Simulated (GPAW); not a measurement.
# carbon nanotube (4, 4); a C-C pair replaced by N-N: current against bias, fitted and tested on a withheld row

System: carbon nanotube (4, 4); a C-C pair replaced by N-N, 190 C and 2 N in the cell. Cell as run: a = 13.424, b = 13.424, c = 29.514 Å, angles 90.0, 90.0, 90.0°, 192 atoms. From the study “A carbon nanotube (4, 4); a C-C pair replaced by N-N: transmission at several levels”.

Method: GPAW LCAO, PAW setups; Landauer transmission from Green's functions with principal layers (ASE), zero bias; GPAW LCAO, PAW setups; Landauer transmission from Green's functions with principal layers (ASE), zero bias (GPAW 26.7.0). Settings shared by all rows: szp(dzp) basis, PBE, grid spacing 0.18 Å, smearing width 0.1 eV, energies (-2, 2, 0.05) eV, broadening 0.0001 eV, 1×1×3 SCF mesh, 15 k-points along the leads, period 7.37854 Å, temperature 77 K, repeats 2. The geometry was built from estimated bond lengths and not relaxed, so the numbers describe this model structure. The currents use the zero-bias T(E) throughout, which holds only while the bias is small against the distance to the nearest feature.

Current through one cell, from the zero-bias transmission. not self-consistent under bias; the bias window is split evenly.

The table, with one value held back:

```csv
bias (V),current (μA)
0.1,7.8
0.2,16.0
0.5,45.8
1,107.0
1.5,?
2,233.1
```

Choose a law, fit it, and give the withheld current (bias = 1.5 V).

**Law.** With a transmission fixed at zero bias and a window split evenly, the current is odd in the bias: the first term is the conductance and the next ones follow the change of the transmission across the window. In symbols, I = c1 V + c3 V³ + c5 V⁵, with current in μA.

**Fit.** Least squares on 5 rows gives c1 = 83.412, c3 = 28.811 and c5 = -5.1317.

```csv
bias (V),computed,fit,computed − fit
0.1,7.8,8.37,-0.57
0.2,16.0,16.91,-0.91
0.5,45.8,45.15,0.65
1,107.0,107.09,-0.09
2,233.1,233.10,0.00
```

In this fit the linear term is a conductance of 1.08 G₀ (G₀ = 77.48 μS).

**Prediction.** At bias = 1.5 V the law predicts 183.39 μA. The computed value is 171.3 μA, 12.09 below the prediction (6.6 % of it). The row lies between fitted rows, so this is an interpolation. The miss is 21 times the rms residual of the fit, 0.56.

So the prediction fails: the law follows the fitted rows but not this one.

Measured cost: 25 min on 1 thread of AMD EPYC 9R14 (Zen 4), shared host (GPAW, transmission, PBE, LCAO, C95N, 192 atoms, k-mesh 1×1×3, basis szp(dzp), transverse mesh 1×1).

[Logs are printed without paths, hosts, clocks, repeated set-up lines and the standing remarks that a program may print on its own settings, such as how far it seeks lower states.]

[Hosts, paths, dates, database ids (printed as entryN), source tags and the programs' standing remarks are cut or masked in the printed files.]
